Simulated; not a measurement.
# How the conductance of NbN/SiC/TiC changes with thickness, part 2 of 7

Wanted: T(E), the conductance and its decay constant for NbN/SiC/TiC. The lower electrode is NbN rock salt(111), the upper one TiC rock salt(111); the barrier is SiC zinc blende(111) (whole bilayers). In the first transport cell, after relaxation, the nearest pair of electrode and barrier is N–C at 3.62 Å, at a slant, too long for a bond, at the lower face and C–Si at 2.31 Å, at a slant, at the upper one. A gap without bonds adds to the barrier. All share a net of side 3.125 Å, which strains the lower electrode by +0.0 %, the upper one by +2.1 % and the barrier by +0.9 %, against typed lattice constants near PBE's. The first steps treat the bulk electrodes alone.

PBE DFT, plane waves, PAW files (the session's first sound run).

So far. Step 2 (The strained electrode, electrode NbN rock salt(111)): Little changed from the start: no atom moved by 0.005 Å and no cell edge by 0.1 %.

**4. Relaxation**

System of this step: NbN/SiC/TiC. The cell holds 14 atoms: 2 Nb, 2 N, 5 C, 3 Si and 2 Ti. Cell: a = 3.125 Å, b = 3.125 Å, c = 31.378 Å, α = 90.0°, β = 90.0°, γ = 120.0°. Vacuum lies along c.

Tunnelling depends exponentially on distance, so the interfaces are relaxed first. A short slab in vacuum serves: only the barrier and the layers next to it are taken over, and later cells can add or drop layers in the barrier's middle. The dipole correction removes the field that unlike faces would set up across the vacuum.

input.yaml reads:

```yaml
crystal:
  lattice:
    - [3.125, 0.0, 0.0]
    - [-1.5625, 2.7063293868, 0.0]
    - [0.0, 0.0, 31.3778126946]
  atoms:
    - { symbol: Nb, position: [0.33333333, 0.66666667, 0.2549572234] }
    - { symbol: "N", position: [0.66666667, 0.33333333, 0.2956248709] }
    - { symbol: Nb, position: [0.0, 0.0, 0.3362925184] }
    - { symbol: "N", position: [0.33333333, 0.66666667, 0.3769601659] }
    - { symbol: C, position: [0.66666667, 0.33333333, 0.4120167841] }
    - { symbol: Si, position: [0.0, 0.0, 0.4320378086] }
    - { symbol: C, position: [0.0, 0.0, 0.4921008823] }
    - { symbol: Si, position: [0.33333333, 0.66666667, 0.5121219068] }
    - { symbol: C, position: [0.33333333, 0.66666667, 0.5721849805] }
    - { symbol: Si, position: [0.66666667, 0.33333333, 0.5922060051] }
    - { symbol: C, position: [0.0, 0.0, 0.6272626233] }
    - { symbol: Ti, position: [0.33333333, 0.66666667, 0.6665226744] }
    - { symbol: C, position: [0.66666667, 0.33333333, 0.7057827255] }
    - { symbol: Ti, position: [0.0, 0.0, 0.7450427766] }
kpoints:
  mp_grid: { grid: [8, 8, 1] }
scf:
  occupations: { method: fermi_dirac, width: 0.1 }
  max_iter: 150
hamiltonian:
  xc: pbe
efield:
  axis: 3
  dipole_correction: true
relax:
  f_tol: 0.04
  max_steps: 60
output:
  forces: true
```

Command:

```
> dft run input.yaml --threads 4 --pin off --max-ram 12288MiB --backend cpu --events-out ev --progress --plain --runs-dir out
```

Numbers of over 12 decimals in the logs are rounded to 6 here.

What it wrote:

```text
[...]
Crystal: 14 atoms, lattice volume = 265.371 Å³
Basis set: ecut = 420 eV, 5145 PW (Γ), exchange–correlation on 48×48×432 points (8 copies of the dense FFT grid, shifted against one another)
Bands: 60, of which v1, the nominal top of the filled ones, is band 46 counted from 1 (45 counted from 0)
Symmetry: 6 space group operations
[...]
k-points: 10 of 64 (time reversal used)
[...]
SCF iter   1: F=—  HF=-18029.738888 eV  |F-HF|=—  |Δ(HF+E_count)|=         —  Δρ=2.85e-2  dr2=7.72e1  ethr=1.77e-3  p=0.060 e·Å  D=4.07e-2 V/Å  ΔV_dip=-1.28 eV  dr2_dipole=6.98e1  V_vac-E_F(+/−)=4.00/5.28 eV  ⟨swp⟩=10.1  Hψ=3010  notcnv=0
efield: sawtooth ramp at fractional position 0.9500 (placed from the atoms, in the widest stretch of the axis that holds none; the zero of the levels goes with the place), width 0.1000; the density the first Hamiltonian is built on has a dipole p = 0.060 e·Å; the dipole correction subtracts the counter field D = 4.07e-2 V/Å, which shifts the + side's vacuum level by -1.28 eV against the − side's; the planar-averaged density in the ramp window peaks in size at 6.6e-5 e/Å³
[...]
SCF iter   2: F=—  HF=-18029.344877 eV  |F-HF|=—  |Δ(HF+E_count)|=   3.94e-1  Δρ=9.72e-3  dr2=4.82e0  ethr=1.77e-3  p=0.012 e·Å  D=8.50e-3 V/Å  ΔV_dip=-0.27 eV  dr2_dipole=3.20e0  V_vac-E_F(+/−)=4.49/4.76 eV  ⟨swp⟩=2.0  Hψ=793  notcnv=0
[...]
SCF iter   7: F=-18029.287141 eV  HF=-18029.287178 eV  |F-HF|=3.72e-5  |Δ(HF+E_count)|=   1.52e-5  Δρ=6.07e-5  dr2=3.53e-5  ethr=4.35e-8  p=0.015 e·Å  D=1.03e-2 V/Å  ΔV_dip=-0.32 eV  dr2_dipole=6.32e-6  V_vac-E_F(+/−)=4.41/4.74 eV  ⟨swp⟩=4.6  Hψ=2533  notcnv=0
SCF 1 converged in 7 iterations: F = -18029.287141 eV  dr2 = 3.53e-5
[...]
relax step   1: F+E_penalty+E_count = -18029.28714081 eV  Δ(F+E_penalty+E_count) = +0.000e0 eV  max|allowed force component| = 5.869e0 eV/Å  Δτ_max = 0.0000 Å  (7 SCF iters, dr2 threshold 4.00e-5 eV, accepted)
[...]
SCF iter   1: F=—  HF=-18031.659012 eV  |F-HF|=—  |Δ(HF+E_count)|=         —  Δρ=1.45e-2  dr2=1.22e0  ethr=1.29e-3  p=0.015 e·Å  D=1.03e-2 V/Å  ΔV_dip=-0.32 eV  dr2_dipole=4.25e-1  V_vac-E_F(+/−)=4.47/4.79 eV  ⟨swp⟩=1.1  Hψ=2320  notcnv=0
efield: sawtooth ramp at fractional position 0.9500 (handed on by an earlier solve), width 0.1000; the density the first Hamiltonian is built on has a dipole p = 0.015 e·Å; the dipole correction subtracts the counter field D = 1.03e-2 V/Å, which shifts the + side's vacuum level by -0.32 eV against the − side's; the planar-averaged density in the ramp window peaks in size at 7.8e-6 e/Å³
[...]
SCF iter   2: F=—  HF=-18031.551514 eV  |F-HF|=—  |Δ(HF+E_count)|=   1.07e-1  Δρ=8.65e-3  dr2=3.79e-1  ethr=1.29e-3  p=0.016 e·Å  D=1.07e-2 V/Å  ΔV_dip=-0.33 eV  dr2_dipole=1.83e-1  V_vac-E_F(+/−)=4.31/4.65 eV  ⟨swp⟩=3.2  Hψ=1057  notcnv=0
[...]
SCF iter   7: F=-18031.496048 eV  HF=-18031.496071 eV  |F-HF|=2.28e-5  |Δ(HF+E_count)|=   7.43e-6  Δρ=7.81e-5  dr2=2.66e-5  ethr=1.09e-7  p=0.014 e·Å  D=9.60e-3 V/Å  ΔV_dip=-0.30 eV  dr2_dipole=5.65e-6  V_vac-E_F(+/−)=4.35/4.66 eV  ⟨swp⟩=4.0  Hψ=2482  notcnv=0
SCF 2 converged in 7 iterations: F = -18031.496048 eV  dr2 = 2.66e-5
relax step   2: F+E_penalty+E_count = -18031.49604775 eV  Δ(F+E_penalty+E_count) = -2.209e0 eV  max|allowed force component| = 3.940e0 eV/Å  Δτ_max = 0.1947 Å  (7 SCF iters, dr2 threshold 1.00e-4 eV, accepted)
SCF iter   1: F=—  HF=-18032.890093 eV  |F-HF|=—  |Δ(HF+E_count)|=         —  Δρ=1.50e-2  dr2=3.02e0  ethr=3.10e-3  p=0.014 e·Å  D=9.60e-3 V/Å  ΔV_dip=-0.30 eV  dr2_dipole=1.87e0  V_vac-E_F(+/−)=4.42/4.72 eV  ⟨swp⟩=4.8  Hψ=1533  notcnv=0  defer=1
[...]
SCF iter   6: F=-18032.713370 eV  HF=-18032.713401 eV  |F-HF|=3.07e-5  |Δ(HF+E_count)|=   2.61e-5  Δρ=6.77e-5  dr2=4.16e-5  ethr=1.09e-7  p=0.017 e·Å  D=1.13e-2 V/Å  ΔV_dip=-0.36 eV  dr2_dipole=1.05e-6  V_vac-E_F(+/−)=4.30/4.66 eV  ⟨swp⟩=3.0  Hψ=2349  notcnv=0
SCF 3 converged in 6 iterations: F = -18032.713370 eV  dr2 = 4.16e-5
relax step   3: F+E_penalty+E_count = -18032.71336987 eV  Δ(F+E_penalty+E_count) = -1.217e0 eV  max|allowed force component| = 1.316e0 eV/Å  Δτ_max = 0.1948 Å  (6 SCF iters, dr2 threshold 1.00e-4 eV, accepted)
[... from here on, the SCF cycles and remarks between the steps are left out ...]
relax step   4: F+E_penalty+E_count = -18033.28971748 eV  Δ(F+E_penalty+E_count) = -5.763e-1 eV  max|allowed force component| = 7.683e-1 eV/Å  Δτ_max = 0.1948 Å  (7 SCF iters, dr2 threshold 1.00e-4 eV, accepted)
relax step   5: F+E_penalty+E_count = -18033.58976826 eV  Δ(F+E_penalty+E_count) = -3.001e-1 eV  max|allowed force component| = 4.768e-1 eV/Å  Δτ_max = 0.1975 Å  (8 SCF iters, dr2 threshold 6.59e-5 eV, accepted)
relax step   6: F+E_penalty+E_count = -18033.76277449 eV  Δ(F+E_penalty+E_count) = -1.730e-1 eV  max|allowed force component| = 3.934e-1 eV/Å  Δτ_max = 0.2000 Å  (8 SCF iters, dr2 threshold 7.74e-5 eV, accepted)
relax step   7: F+E_penalty+E_count = -18033.82565504 eV  Δ(F+E_penalty+E_count) = -6.288e-2 eV  max|allowed force component| = 7.065e-1 eV/Å  Δτ_max = 0.2000 Å  (7 SCF iters, dr2 threshold 5.96e-5 eV, accepted)
relax step   8: F+E_penalty+E_count = -18033.88124368 eV  Δ(F+E_penalty+E_count) = -5.559e-2 eV  max|allowed force component| = 1.215e-1 eV/Å  Δτ_max = 0.1921 Å  (8 SCF iters, dr2 threshold 1.00e-4 eV, accepted)
relax step   9: F+E_penalty+E_count = -18033.88363786 eV  Δ(F+E_penalty+E_count) = -2.394e-3 eV  max|allowed force component| = 3.620e-1 eV/Å  Δτ_max = 0.0605 Å  (11 SCF iters, accepted)
relax step  10: F+E_penalty+E_count = -18033.89368348 eV  Δ(F+E_penalty+E_count) = -1.005e-2 eV  max|allowed force component| = 8.085e-2 eV/Å  Δτ_max = 0.1033 Å  (8 SCF iters, dr2 threshold 8.19e-6 eV, accepted)
relax step  11: F+E_penalty+E_count = -18033.89642417 eV  Δ(F+E_penalty+E_count) = -2.741e-3 eV  max|allowed force component| = 5.393e-2 eV/Å  Δτ_max = 0.0827 Å  (11 SCF iters, accepted)
relax step  12: F+E_penalty+E_count = -18033.89735025 eV  Δ(F+E_penalty+E_count) = -9.261e-4 eV  max|allowed force component| = 4.549e-2 eV/Å  Δτ_max = 0.0549 Å  (10 SCF iters, accepted)
relax step  13: F+E_penalty+E_count = -18033.89729672 eV  Δ(F+E_penalty+E_count) = +5.353e-5 eV  max|allowed force component| = 7.635e-2 eV/Å  Δτ_max = 0.0079 Å  (9 SCF iters, rejected (line search))
SCF iter   1: F=—  HF=-18033.897633 eV  |F-HF|=—  |Δ(HF+E_count)|=         —  Δρ=4.96e-4  dr2=3.92e-3  ethr=3.04e-5  p=0.025 e·Å  D=1.69e-2 V/Å  ΔV_dip=-0.53 eV  dr2_dipole=1.96e-3  V_vac-E_F(+/−)=4.25/4.78 eV  ⟨swp⟩=2.0  Hψ=1006  notcnv=0
[...]
SCF iter   8: F=-18033.897552 eV  HF=-18033.897552 eV  |F-HF|=7.52e-8  |Δ(HF+E_count)|=   2.68e-9  Δρ=3.22e-6  dr2=7.98e-8  ethr=1.09e-10  p=0.025 e·Å  D=1.69e-2 V/Å  ΔV_dip=-0.53 eV  dr2_dipole=3.73e-9  V_vac-E_F(+/−)=4.25/4.79 eV  ⟨swp⟩=5.0  Hψ=2088  notcnv=0
[...]
SCF 14 converged in 8 iterations: F = -18033.897552 eV  dr2 = 7.98e-8
relax step  14: F+E_penalty+E_count = -18033.89755164 eV  Δ(F+E_penalty+E_count) = -2.014e-4 eV  max|allowed force component| = 1.106e-2 eV/Å  Δτ_max = 0.0038 Å  (8 SCF iters, accepted)
SCF converged after 8 iterations
Free energy (F): -18033.897552 eV
[...]
Internal energy: -18033.607973 eV  (E = F + TS)
E sigma→0 (E₀):  -18033.752762 eV
Entropy (-TS):   -0.289579 eV (-20.684 meV/atom)
Fermi energy:    5.787898 eV
Dipole field:    D = 0.017008 V/Å  (p = 0.024943 e·Å, saw-weighted, corrected)
Work function:   Φ+ = 4.2534 eV   Φ− = 4.7869 eV
Levels:          The Fermi level and band energies are counted from a zero that moves with the ramp; work functions are not
Vacuum region:   at the solve's end the planar-averaged density reaches 8.63e-5 e/Å³ inside the ramp window [0.9181, 0.0819] (bound 1e-5 e/Å³)
[...]
--- Forces (eV/Å), atoms counted from 1 ---
  atom   1  Nb    -0.00000000     0.00000000    -0.00121169
  atom   2  N      0.00000000    -0.00000000    -0.01105689
  atom   3  Nb    -0.00000000     0.00000000    -0.00030960
  atom   4  N     -0.00000000     0.00000000     0.00602792
  atom   5  C     -0.00000000     0.00000000    -0.00113265
  atom   6  Si     0.00000000    -0.00000000     0.00073092
  atom   7  C     -0.00000000     0.00000000     0.00364092
  atom   8  Si     0.00000000    -0.00000000     0.00565975
  atom   9  C     -0.00000000     0.00000000    -0.00400155
  atom  10  Si     0.00000000    -0.00000000    -0.00169541
  atom  11  C      0.00000000    -0.00000000     0.00396070
  atom  12  Ti     0.00000000    -0.00000000     0.00627797
  atom  13  C     -0.00000000     0.00000000    -0.00089896
  atom  14  Ti     0.00000000    -0.00000000    -0.00599987
  max |Σ_I F_I| component: 8.41e-6 eV/Å
--- Relaxed structure (14 steps of the walk, 13 accepted, 0 SCFs on fresh bases) ---
  F+E_penalty+E_count = -18033.89755164 eV   max|allowed force component| = 1.106e-2 eV/Å
  atoms:
    - { symbol: Nb, position: [0.333333, 0.666667, 0.217540] }
    - { symbol: N, position: [0.666667, 0.333333, 0.255597] }
    - { symbol: Nb, position: [5.815453938266541e-17, -8.194503279703247e-17, 0.299637] }
    - { symbol: N, position: [0.333333, 0.666667, 0.329144] }
    - { symbol: C, position: [0.666667, 0.333333, 0.429054] }
    - { symbol: Si, position: [5.81545393826654e-17, -8.194503279703231e-17, 0.440285] }
    - { symbol: C, position: [5.81545393826654e-17, -8.19450327970323e-17, 0.504016] }
    - { symbol: Si, position: [0.333333, 0.666667, 0.522935] }
    - { symbol: C, position: [0.333333, 0.666667, 0.583357] }
    - { symbol: Si, position: [0.666667, 0.333333, 0.606972] }
    - { symbol: C, position: [5.81545393826654e-17, -8.194503279703227e-17, 0.653044] }
    - { symbol: Ti, position: [0.333333, 0.666667, 0.684598] }
    - { symbol: C, position: [0.666667, 0.333333, 0.732865] }
    - { symbol: Ti, position: [5.815453938266538e-17, -8.194503279703227e-17, 0.762071] }
```

Wall time 55 s (4 threads of Arm Neoverse V1, shared host); peak memory 0.75 GiB; 3.5 min of CPU time.

The steps of the relaxation:

```
step  energy less that of the first step (eV)  largest force component (eV/Å)
   1                                   0.0000                          5.8688
   2                                  -2.2089                          3.9397
   3                                  -3.4262                          1.3164
   4                                  -4.0026                          0.7683
   5                                  -4.3026                          0.4768
   6                                  -4.4756                          0.3934
   7                                  -4.5385                          0.7065
   8                                  -4.5941                          0.1215
   9                                  -4.5965                          0.3620
  10                                  -4.6065                          0.0809
  11                                  -4.6093                          0.0539
  12                                  -4.6102                          0.0455
  13                                  -4.6102                          0.0764
  14                                  -4.6104                          0.0111
```

Relaxation step 13 was tried and not accepted.

The run keeps the 6 symmetry operations that it works with, so distortions that break them were not tested.

The atoms that moved most (Å):

```
atom     dx     dy      dz  length
  N4  0.000  0.000  -1.500   1.500
  N2  0.000  0.000  -1.256   1.256
 Nb1  0.000  0.000  -1.174   1.174
 Nb3  0.000  0.000  -1.150   1.150
 C13  0.000  0.000   0.850   0.850
 C11  0.000  0.000   0.809   0.809
Ti12  0.000  0.000   0.567   0.567
  C5  0.000  0.000   0.535   0.535
```

This step gave:

| Property | Result |
| --- | --- |
| free energy | -18033.8976 eV |
| Fermi energy | 5.788 eV |

The largest force component on a free atom ends at 0.011 eV/Å. At one or more of this run's solves the program warned of density in the dipole ramp over its bound, where dipole, forces and levels can be off.

(Part 2 of 7 ends here.)

[Logs are printed without paths, hosts, clocks, repeated set-up lines and the standing remarks that a program may print on its own settings, such as how far it seeks lower states.]

[Hosts, paths, dates, database ids (printed as entryN), source tags and the programs' standing remarks are cut or masked in the printed files.]
